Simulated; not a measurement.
**Cs on Ir(110): change of the work function**

How does Cs on the hollow site change the work function of Ir(110) as the layer fills?

Calculated with an electronic-structure code; plane-wave DFT, PBE, built-in PAW, in the first sound run; inputs show where later runs differ.

## Step 1: The starting structure

The cell holds 5 atoms: 5 Ir. Cell: a = 3.840 Å, b = 2.715 Å, c = 23.431 Å, α = 90.0°, β = 90.0°, γ = 90.0°. Vacuum lies along c.

## Step 2: The clean slab

The bare slab comes first, as the zero from which every change is counted. The two lowest layers are held at bulk places and the upper ones relax. The dipole correction removes the false field that a one-sided slab makes across the periodic vacuum, so each face gets a flat vacuum level of its own.

Contents of input.yaml:

```yaml
crystal:
  lattice:
    - [3.84, 0.0, 0.0]
    - [0.0, 2.7152900398, 0.0]
    - [0.0, 0.0, 23.4305800795]
  atoms:
    - { symbol: Ir, position: [0.0, 0.0, 0.3841134095] }
    - { symbol: Ir, position: [0.5, 0.5, 0.4420567047] }
    - { symbol: Ir, position: [0.0, 0.0, 0.5] }
    - { symbol: Ir, position: [0.5, 0.5, 0.5579432953] }
    - { symbol: Ir, position: [0.0, 0.0, 0.6158865905] }
kpoints:
  mp_grid: { grid: [8, 11, 1] }
hamiltonian:
  xc: pbe
scf:
  occupations: { method: fermi_dirac, width: 0.1 }
  convergence: { dr2_threshold: 1.0e-08 }
efield:
  axis: 3
  dipole_correction: true
  ramp_position: 0.97
  ramp_width: 0.06
relax:
  f_tol: 0.02
  max_steps: 60
  constraints: [{ sites: [0, 1] }]
output:
  write_potential: true
  write_density: true
  volumetric_format: npy
```

Run with:

```sh
dft run input.yaml --threads 4 --pin off --max-ram 12288MiB --backend cpu --events-out ev --progress --plain --runs-dir out
```

Numbers of over 12 decimals in the logs are rounded to 6 here.

What it wrote:

```text
Engine: dft, aarch64-unknown-linux-gnu
Pseudopotentials: kind: paw
Pseudopotential: Ir, paw, valence charge 17, recommended cutoff 420 eV (normal), Ir.paw
Functional definition: PBE
  parameter kappa = 0.804
  parameter beta = 0.066725
  exchange = pbe_x(kappa = kappa, mu = beta*pi^2/3)
  correlation = pbe_c(beta = beta)
Crystal: 5 atoms, lattice volume = 244.304 Å³
Basis set: ecut = 420 eV, 4787 PW (Γ), exchange–correlation on 54×40×320 points (8 copies of the dense FFT grid, shifted against one another)
Bands: 51, of which v1, the nominal top of the filled ones, is band 43 counted from 1 (42 counted from 0)
Symmetry: 4 space group operations
k-points: 30 of 88
Non-local potential: Ir, projectors of the file, l = 0: 3, l = 1: 2, l = 2: 2, l = 3: 1
PAW form: soft (Blöchl's): semilocal exchange-correlation on the pseudo side does not see the compensation charge
PAW one-centre angular grid: Ir, 590 points (default); XC on 64 Gauss nodes
Initial density: superposition of atomic densities (neutral atoms: chi_scale 0, normalization atom), corrected by the library's trained network
Initial wavefunctions: pseudopotential atomic-orbital guess
Functional: x = pbe(κ = 0.804, μ = 0.219515), c = pbe(β = 0.066725)
SCF iter   1: F=—  HF=-59672.668630 eV  |F-HF|=—  |Δ(HF+E_count)|=         —  Δρ=6.23e-3  dr2=1.32e-1  ethr=1.77e-3  p=0.000 e·Å  D=8.88e-14 V/Å  ΔV_dip=-0.00 eV  dr2_dipole=2.46e-10  V_vac-E_F(+/−)=4.81/4.81 eV  ⟨swp⟩=8.4  Hψ=6739  notcnv=0
efield: sawtooth ramp at fractional position 0.9700 (set: `efield.ramp_position`, or a place that a band, a saddle search or an elastic batch's reference lends), width 0.0600; the density the first Hamiltonian is built on has a dipole p = 0.000 e·Å; the dipole correction subtracts the counter field D = 8.88e-14 V/Å, which shifts the + side's vacuum level by -0.00 eV against the − side's; the planar-averaged density in the ramp window peaks in size at 7.9e-6 e/Å³
preconditioner: auto → LDOS  [metal: Δε(μ)=0.008 eV  Ē_g=5.656 eV  σ=0.100 eV  W_gap=0.02  n_scr=38 (ndim 8)  ℏωp=15.9 eV  f_vac=0.627  D(μ)=7.61/eV (n_scr^D=48)  β→1.0]
SCF iter   2: F=—  HF=-59672.669042 eV  |F-HF|=—  |Δ(HF+E_count)|=   4.12e-4  Δρ=2.79e-3  dr2=1.51e-2  ethr=1.55e-4  p=-0.000 e·Å  D=-5.94e-6 V/Å  ΔV_dip=0.00 eV  dr2_dipole=2.10e-9  V_vac-E_F(+/−)=4.94/4.94 eV  ⟨swp⟩=2.4  Hψ=2754  notcnv=0  defer=2
SCF iter   3: F=—  HF=-59672.667111 eV  |F-HF|=—  |Δ(HF+E_count)|=   1.93e-3  Δρ=1.04e-3  dr2=4.11e-3  ethr=1.78e-5  p=-0.000 e·Å  D=-3.21e-7 V/Å  ΔV_dip=0.00 eV  dr2_dipole=3.95e-11  V_vac-E_F(+/−)=4.95/4.95 eV  ⟨swp⟩=2.3  Hψ=2628  notcnv=0  defer=2
SCF iter   4: F=—  HF=-59672.666465 eV  |F-HF|=—  |Δ(HF+E_count)|=   6.46e-4  Δρ=4.32e-4  dr2=5.59e-4  ethr=4.84e-6  p=-0.000 e·Å  D=-1.55e-6 V/Å  ΔV_dip=0.00 eV  dr2_dipole=4.22e-12  V_vac-E_F(+/−)=4.98/4.98 eV  ⟨swp⟩=2.0  Hψ=2118  notcnv=0  defer=2
SCF iter   5: F=—  HF=-59672.666389 eV  |F-HF|=—  |Δ(HF+E_count)|=   7.56e-5  Δρ=1.04e-4  dr2=8.42e-5  ethr=6.58e-7  p=-0.000 e·Å  D=-7.10e-7 V/Å  ΔV_dip=0.00 eV  dr2_dipole=2.00e-10  V_vac-E_F(+/−)=4.99/4.99 eV  ⟨swp⟩=2.4  Hψ=2445  notcnv=0  defer=2
SCF iter   6: F=—  HF=-59672.666388 eV  |F-HF|=—  |Δ(HF+E_count)|=   8.11e-7  Δρ=3.26e-5  dr2=6.23e-6  ethr=9.91e-8  p=-0.000 e·Å  D=-5.86e-7 V/Å  ΔV_dip=0.00 eV  dr2_dipole=1.58e-17  V_vac-E_F(+/−)=5.00/5.00 eV  ⟨swp⟩=2.1  Hψ=2280  notcnv=0  defer=2
SCF iter   7: F=—  HF=-59672.666230 eV  |F-HF|=—  |Δ(HF+E_count)|=   1.58e-4  Δρ=1.33e-5  dr2=1.06e-6  ethr=7.32e-9  p=-0.000 e·Å  D=-7.37e-9 V/Å  ΔV_dip=0.00 eV  dr2_dipole=1.29e-11  V_vac-E_F(+/−)=5.01/5.01 eV  ⟨swp⟩=2.0  Hψ=2290  notcnv=0  defer=2
SCF iter   8: F=—  HF=-59672.666230 eV  |F-HF|=—  |Δ(HF+E_count)|=   2.01e-7  Δρ=3.83e-6  dr2=4.52e-8  ethr=1.25e-9  p=-0.000 e·Å  D=-5.07e-8 V/Å  ΔV_dip=0.00 eV  dr2_dipole=7.57e-13  V_vac-E_F(+/−)=5.01/5.01 eV  ⟨swp⟩=2.1  Hψ=2327  notcnv=0  defer=2
SCF iter   9: F=-59672.666230 eV  HF=-59672.666230 eV  |F-HF|=2.64e-8  |Δ(HF+E_count)|=   6.65e-8  Δρ=1.29e-6  dr2=8.18e-9  ethr=1.18e-11  p=0.000 e·Å  D=8.57e-9 V/Å  ΔV_dip=-0.00 eV  dr2_dipole=8.78e-14  V_vac-E_F(+/−)=5.01/5.01 eV  ⟨swp⟩=10.9  Hψ=11961  notcnv=0
SCF 1 converged in 9 iterations: F = -59672.666230 eV  dr2 = 8.18e-9
  greatest PAW one-centre occupation: 1.000 electrons in one spin orbital (limit 2), on the Ir atom at site 2 (counted from 0), in its partial waves of l = 0
relax step   1: F+E_penalty+E_count = -59672.66623036 eV  Δ(F+E_penalty+E_count) = +0.000e0 eV  max|allowed force component| = 1.443e0 eV/Å  Δτ_max = 0.0000 Å  (9 SCF iters, accepted)
Initial density: handed on by an earlier stage of this run
Initial wavefunctions: those handed on with the density
SCF iter   1: F=—  HF=-59672.824640 eV  |F-HF|=—  |Δ(HF+E_count)|=         —  Δρ=1.55e-2  dr2=3.60e0  ethr=3.10e-3  p=-0.000 e·Å  D=-4.22e-7 V/Å  ΔV_dip=0.00 eV  dr2_dipole=1.03e0  V_vac-E_F(+/−)=4.94/4.94 eV  ⟨swp⟩=4.7  Hψ=3961  notcnv=0  defer=1
efield: sawtooth ramp at fractional position 0.9700 (set: `efield.ramp_position`, or a place that a band, a saddle search or an elastic batch's reference lends), width 0.0600; the density the first Hamiltonian is built on has a dipole p = -0.000 e·Å; the dipole correction subtracts the counter field D = -4.22e-7 V/Å, which shifts the + side's vacuum level by +0.00 eV against the − side's; the planar-averaged density in the ramp window peaks in size at 1.1e-6 e/Å³
preconditioner: auto → LDOS  [metal: Δε(μ)=0.031 eV  Ē_g=5.855 eV  σ=0.100 eV  W_gap=0.08  n_scr=38 (ndim 8)  ℏωp=15.9 eV  f_vac=0.635  D(μ)=7.49/eV (n_scr^D=48)  β→1.0]
SCF iter   2: F=—  HF=-59672.747886 eV  |F-HF|=—  |Δ(HF+E_count)|=   7.68e-2  Δρ=5.00e-3  dr2=1.17e-1  ethr=3.10e-3  p=0.018 e·Å  D=1.30e-2 V/Å  ΔV_dip=-0.30 eV  dr2_dipole=3.08e-2  V_vac-E_F(+/−)=4.64/4.94 eV  ⟨swp⟩=2.1  Hψ=1875  notcnv=0  defer=2
SCF iter   3: F=—  HF=-59672.740869 eV  |F-HF|=—  |Δ(HF+E_count)|=   7.02e-3  Δρ=1.76e-3  dr2=1.60e-2  ethr=1.37e-4  p=0.010 e·Å  D=7.35e-3 V/Å  ΔV_dip=-0.17 eV  dr2_dipole=4.73e-4  V_vac-E_F(+/−)=4.75/4.92 eV  ⟨swp⟩=2.9  Hψ=3071  notcnv=0  defer=2
SCF iter   4: F=—  HF=-59672.738862 eV  |F-HF|=—  |Δ(HF+E_count)|=   2.01e-3  Δρ=7.72e-4  dr2=4.25e-3  ethr=1.89e-5  p=0.010 e·Å  D=7.46e-3 V/Å  ΔV_dip=-0.17 eV  dr2_dipole=1.16e-4  V_vac-E_F(+/−)=4.74/4.91 eV  ⟨swp⟩=2.2  Hψ=2306  notcnv=0  defer=2
SCF iter   5: F=—  HF=-59672.738866 eV  |F-HF|=—  |Δ(HF+E_count)|=   4.56e-6  Δρ=2.68e-4  dr2=2.98e-4  ethr=5.00e-6  p=0.009 e·Å  D=6.38e-3 V/Å  ΔV_dip=-0.15 eV  dr2_dipole=3.13e-7  V_vac-E_F(+/−)=4.75/4.90 eV  ⟨swp⟩=2.0  Hψ=2283  notcnv=0  defer=2
[...]
SCF iter   6: F=—  HF=-59672.805548 eV  |F-HF|=—  |Δ(HF+E_count)|=   1.55e-5  Δρ=2.71e-5  dr2=4.34e-6  ethr=6.75e-8  p=0.000 e·Å  D=3.40e-4 V/Å  ΔV_dip=-0.01 eV  dr2_dipole=4.53e-7  V_vac-E_F(+/−)=4.88/4.89 eV  ⟨swp⟩=2.0  Hψ=2224  notcnv=0  defer=2
SCF iter   7: F=—  HF=-59672.805377 eV  |F-HF|=—  |Δ(HF+E_count)|=   1.71e-4  Δρ=9.65e-6  dr2=5.09e-7  ethr=4.01e-9  p=0.000 e·Å  D=3.29e-4 V/Å  ΔV_dip=-0.01 eV  dr2_dipole=5.98e-8  V_vac-E_F(+/−)=4.88/4.89 eV  ⟨swp⟩=2.5  Hψ=2704  notcnv=0  defer=2
SCF iter   8: F=—  HF=-59672.805378 eV  |F-HF|=—  |Δ(HF+E_count)|=   8.95e-7  Δρ=3.41e-6  dr2=4.96e-8  ethr=4.70e-10  p=0.000 e·Å  D=3.25e-4 V/Å  ΔV_dip=-0.01 eV  dr2_dipole=3.23e-11  V_vac-E_F(+/−)=4.88/4.89 eV  ⟨swp⟩=2.1  Hψ=2281  notcnv=0  defer=2
SCF iter   9: F=-59672.805378 eV  HF=-59672.805378 eV  |F-HF|=7.50e-9  |Δ(HF+E_count)|=   1.21e-7  Δρ=9.60e-7  dr2=3.55e-9  ethr=9.23e-12  p=0.000 e·Å  D=3.26e-4 V/Å  ΔV_dip=-0.01 eV  dr2_dipole=6.11e-11  V_vac-E_F(+/−)=4.88/4.89 eV  ⟨swp⟩=10.8  Hψ=11801  notcnv=0
SCF 3 converged in 9 iterations: F = -59672.805378 eV  dr2 = 3.55e-9
relax step   3: F+E_penalty+E_count = -59672.80537804 eV  Δ(F+E_penalty+E_count) = -6.669e-2 eV  max|allowed force component| = 3.506e-1 eV/Å  Δτ_max = 0.0668 Å  (9 SCF iters, accepted)
[...]
relax step   4: F+E_penalty+E_count = -59672.80949095 eV  Δ(F+E_penalty+E_count) = -4.113e-3 eV  max|allowed force component| = 6.638e-2 eV/Å  Δτ_max = 0.0167 Å  (8 SCF iters, accepted)
[...]
relax step   5: F+E_penalty+E_count = -59672.80975057 eV  Δ(F+E_penalty+E_count) = -2.596e-4 eV  max|allowed force component| = 2.910e-2 eV/Å  Δτ_max = 0.0135 Å  (7 SCF iters, accepted)
SCF iter   1: F=—  HF=-59672.810118 eV  |F-HF|=—  |Δ(HF+E_count)|=         —  Δρ=3.82e-4  dr2=1.50e-3  ethr=5.51e-6  p=-0.004 e·Å  D=-3.13e-3 V/Å  ΔV_dip=0.07 eV  dr2_dipole=4.66e-4  V_vac-E_F(+/−)=4.93/4.86 eV  ⟨swp⟩=2.4  Hψ=2964  notcnv=0  defer=2
efield: sawtooth ramp at fractional position 0.9700 (set: `efield.ramp_position`, or a place that a band, a saddle search or an elastic batch's reference lends), width 0.0600; the density the first Hamiltonian is built on has a dipole p = -0.004 e·Å; the dipole correction subtracts the counter field D = -3.13e-3 V/Å, which shifts the + side's vacuum level by +0.07 eV against the − side's; the planar-averaged density in the ramp window peaks in size at 2.6e-6 e/Å³
preconditioner: auto → LDOS  [metal: Δε(μ)=0.005 eV  Ē_g=5.755 eV  σ=0.100 eV  W_gap=0.01  n_scr=38 (ndim 8)  ℏωp=15.9 eV  f_vac=0.632  D(μ)=7.83/eV (n_scr^D=52)  β→1.0]
SCF iter   2: F=—  HF=-59672.810048 eV  |F-HF|=—  |Δ(HF+E_count)|=   7.07e-5  Δρ=1.34e-4  dr2=6.78e-5  ethr=1.76e-6  p=-0.004 e·Å  D=-2.96e-3 V/Å  ΔV_dip=0.07 eV  dr2_dipole=3.30e-6  V_vac-E_F(+/−)=4.93/4.86 eV  ⟨swp⟩=2.0  Hψ=2196  notcnv=0  defer=2
SCF iter   3: F=—  HF=-59672.810057 eV  |F-HF|=—  |Δ(HF+E_count)|=   9.30e-6  Δρ=9.05e-5  dr2=5.15e-5  ethr=7.98e-8  p=-0.004 e·Å  D=-3.04e-3 V/Å  ΔV_dip=0.07 eV  dr2_dipole=3.99e-7  V_vac-E_F(+/−)=4.93/4.86 eV  ⟨swp⟩=3.0  Hψ=3308  notcnv=0  defer=2
SCF iter   4: F=—  HF=-59672.810045 eV  |F-HF|=—  |Δ(HF+E_count)|=   1.16e-5  Δρ=2.13e-5  dr2=2.11e-6  ethr=6.06e-8  p=-0.004 e·Å  D=-3.01e-3 V/Å  ΔV_dip=0.07 eV  dr2_dipole=7.65e-8  V_vac-E_F(+/−)=4.93/4.86 eV  ⟨swp⟩=2.2  Hψ=2291  notcnv=0  defer=2
SCF iter   5: F=—  HF=-59672.809891 eV  |F-HF|=—  |Δ(HF+E_count)|=   1.54e-4  Δρ=8.19e-6  dr2=3.85e-7  ethr=2.48e-9  p=-0.004 e·Å  D=-3.03e-3 V/Å  ΔV_dip=0.07 eV  dr2_dipole=2.87e-9  V_vac-E_F(+/−)=4.93/4.86 eV  ⟨swp⟩=2.6  Hψ=2520  notcnv=0  defer=2
SCF iter   6: F=—  HF=-59672.809892 eV  |F-HF|=—  |Δ(HF+E_count)|=   4.24e-7  Δρ=2.51e-6  dr2=3.35e-8  ethr=4.53e-10  p=-0.004 e·Å  D=-3.04e-3 V/Å  ΔV_dip=0.07 eV  dr2_dipole=3.36e-10  V_vac-E_F(+/−)=4.93/4.86 eV  ⟨swp⟩=2.4  Hψ=2178  notcnv=0  defer=2
SCF iter   7: F=-59672.809892 eV  HF=-59672.809892 eV  |F-HF|=2.71e-8  |Δ(HF+E_count)|=   4.53e-8  Δρ=7.55e-7  dr2=1.90e-9  ethr=1.18e-11  p=-0.004 e·Å  D=-3.04e-3 V/Å  ΔV_dip=0.07 eV  dr2_dipole=4.25e-10  V_vac-E_F(+/−)=4.93/4.86 eV  ⟨swp⟩=10.5  Hψ=11278  notcnv=0
SCF 6 converged in 7 iterations: F = -59672.809892 eV  dr2 = 1.90e-9
relax step   6: F+E_penalty+E_count = -59672.80989162 eV  Δ(F+E_penalty+E_count) = -1.410e-4 eV  max|allowed force component| = 1.077e-3 eV/Å  Δτ_max = 0.0061 Å  (7 SCF iters, accepted)
NSCF: frozen V_eff on 30 k-points
the band table was solved once a step of the walk had ended and its energy, with any forces and stress, was formed, with the checks that follow a solve (7544 applications of the Hamiltonian). They found nothing against the state; the energy, forces and stress were not computed again (output.eigenvalues in the input reference)
WARN: The output density's exchange-correlation potential varies sharply where the density is thin. Do not read a vacuum level from v_tot or v_xc, or from such a field of the output density. On a cell that repeats whose density bears no net charge and no dipole along the vacuum's axis use v_es (v_loc + v_h of the components); under efield.dipole_correction with no amplitude use v_es + v_field, which holds any externa [...]
SCF converged after 7 iterations
Free energy (F): -59672.809892 eV
Harris-Foulkes:  -59672.809892 eV  (|F-HF|=2.71e-8)
Internal energy: -59672.559093 eV  (E = F + TS)
E sigma→0 (E₀):  -59672.684492 eV
Entropy (-TS):   -0.250799 eV (-50.160 meV/atom)
Fermi energy:    3.959249 eV
Dipole field:    D = -0.003065 V/Å  (p = -0.004138 e·Å, saw-weighted, corrected)
Work function:   Φ+ = 4.9282 eV   Φ− = 4.8564 eV
Levels:          The Fermi level and band energies are counted from a zero that moves with the ramp; work functions are not
--- Per-component energies (eV) ---
  E_band       = -2228.675761
  E_kinetic    = 3107.498996
  E_local      = -130528.762672  (includes V_loc(G=0)·N_el)
  E_nonlocal   = 366.505838
  E_hartree    = 63739.315076
  E_xc         = -1333.864604
  E_vxc        = -1492.176234  (∫ρ·V_xc dr)
  E_paw        = -46117.642610  (= ΣΔE_a)
  E_vpaw       = -1160.370398  (= ΣTr[D̂ρ^β])
  E_aug_tail   = 0.000301  (compensation charges beyond the density's cutoff)
  E_efield     = 0.000006  (sawtooth field / dipole correction)
  E_vefield    = -0.004719  (∫n·V_field dr)
  E_ewald      = 51094.390577
  E_smearing   = -0.250799  (= −TS)
  E_closure    = 0.000000  (closes the sum)
  Σ components = -59672.809892   (vs F -59672.809892, Δ=0.00e0)
--- Forces (eV/Å), atoms counted from 1 ---
  atom   1  Ir     0.00000000     0.00000000     1.20513878
  atom   2  Ir     0.00000000     0.00000000    -1.20412822
  atom   3  Ir     0.00000000     0.00000000    -0.00034092
  atom   4  Ir     0.00000000     0.00000000     0.00039335
  atom   5  Ir     0.00000000     0.00000000    -0.00107743
  max |Σ_I F_I| component: 1.44e-5 eV/Å
--- Band table (eV; the first three rows and the last of 30) ---
  k-point 0: bands = [... 39 lower, 2.9319, 2.9586, 3.2368, 3.4753, 4.0196, 4.0280, 4.5619, 4.8332, ... 4 higher]
  k-point 1: bands = [... 39 lower, 2.7962, 3.2689, 3.4125, 3.5083, 3.8089, 4.1447, 4.3779, 4.7839, ... 4 higher]
  k-point 2: bands = [... 39 lower, 3.2498, 3.3222, 3.4011, 3.5763, 3.7404, 4.1533, 4.5178, 4.5785, ... 4 higher]
  k-point 29: bands = [... 39 lower, 3.5833, 4.4933, 4.5610, 4.6388, 4.8471, 4.9526, 5.3506, 5.6180, ... 4 higher]
--- Relaxed structure (6 steps of the walk, 6 accepted, 0 SCFs on fresh bases) ---
  F+E_penalty+E_count = -59672.80989162 eV   max|allowed force component| = 1.077e-3 eV/Å
  atoms:
    - { symbol: Ir, position: [0.0, 0.0, 0.384113] }
    - { symbol: Ir, position: [0.5, 0.5, 0.4420567047] }
    - { symbol: Ir, position: [0.0, 0.0, 0.497558] }
    - { symbol: Ir, position: [0.5, 0.5, 0.561759] }
    - { symbol: Ir, position: [0.0, 0.0, 0.610636] }
```

It took 39 s on 4 threads of Arm Neoverse V2, shared host; peak memory 0.68 GiB; 2.5 min of CPU time.

Step by step:

| step | energy less that of the first step (eV) | largest force component (eV/Å) |
| --- | --- | --- |
| 1 | 0.0000 | 1.4429 |
| 2 | -0.0725 | 1.3983 |
| 3 | -0.1391 | 0.3506 |
| 4 | -0.1433 | 0.0664 |
| 5 | -0.1435 | 0.0291 |
| 6 | -0.1437 | 0.0011 |

Forces are held to the 4 operations that the run works with; a distortion that breaks them can't arise in this run.

The atoms that moved most (Å):

| atom | dx | dy | dz | length |
| --- | --- | --- | --- | --- |
| Ir5 | 0.000 | 0.000 | -0.123 | 0.123 |
| Ir4 | 0.000 | 0.000 | 0.089 | 0.089 |
| Ir3 | 0.000 | 0.000 | -0.057 | 0.057 |

Final coordinates:

```xyz
5
Lattice="3.8400 0.0000 0.0000 0.0000 2.7153 0.0000 0.0000 0.0000 23.4306" Properties=species:S:1:pos:R:3
Ir    0.0000    0.0000    9.0000
Ir    1.9200    1.3576   10.3576
Ir    0.0000    0.0000   11.6581
Ir    1.9200    1.3576   13.1624
Ir    0.0000    0.0000   14.3076
```

This step gave:

- energy at zero smearing: -59672.6845 eV
- work function, upper face: 4.928 eV
- work function, lower face: 4.856 eV
- dipole along the normal: -0.004138 e·Å
- step between the vacuum levels: 0.07181 eV

Running mean over 1.358 Å of the planar mean; the ramp of the sawtooth is left out. The electron's electrostatic potential energy less the Fermi level by z:

| z (Å) | electron's electrostatic potential energy less the Fermi level (eV) |
| --- | --- |
| 3.0 | 4.86 |
| 3.5 | 4.86 |
| 4.0 | 4.86 |
| 4.5 | 4.86 |
| 5.0 | 4.85 |
| 5.5 | 4.85 |
| 6.0 | 4.83 |
| 6.5 | 4.76 |
| 7.0 | 4.49 |
| 7.5 | 3.40 |
| 8.0 | -0.418 |
| 8.5 | -6.54 |
| 9.0 | -11.1 |
| 9.5 | -12.7 |
| 10.0 | -13.3 |
| 10.5 | -13.9 |
| 11.0 | -14.1 |
| 11.5 | -13.6 |
| 12.0 | -12.2 |
| 12.5 | -11.9 |
| 13.0 | -13.4 |
| 13.5 | -15.4 |
| 14.0 | -14.9 |
| 14.5 | -10.9 |
| 15.0 | -4.36 |
| 15.5 | 1.48 |
| 16.0 | 4.07 |
| 16.5 | 4.70 |
| 17.0 | 4.87 |
| 17.5 | 4.91 |
| 18.0 | 4.92 |
| 18.5 | 4.93 |
| 19.0 | 4.93 |
| 19.5 | 4.93 |
| 20.0 | 4.93 |
| 20.5 | 4.93 |

The relaxation took 6 steps and lowered the energy by 0.14 eV; the largest force on the free atoms ends at 0.0011 eV/Å.

The work function of the upper face is 4.93 eV.

[end of part 1 of 4]

[Logs are printed without paths, hosts, clocks, repeated set-up lines and the standing remarks that a program may print on its own settings, such as how far it seeks lower states.]

[Hosts, paths, dates, database ids (printed as entryN), source tags and the programs' standing remarks are cut or masked in the printed files.]

[Maps of the electrostatic potential energy from the program leave out the sawtooth potential of an applied field or a dipole correction, so their vacuum need not be flat; planar profiles and work functions include it.]
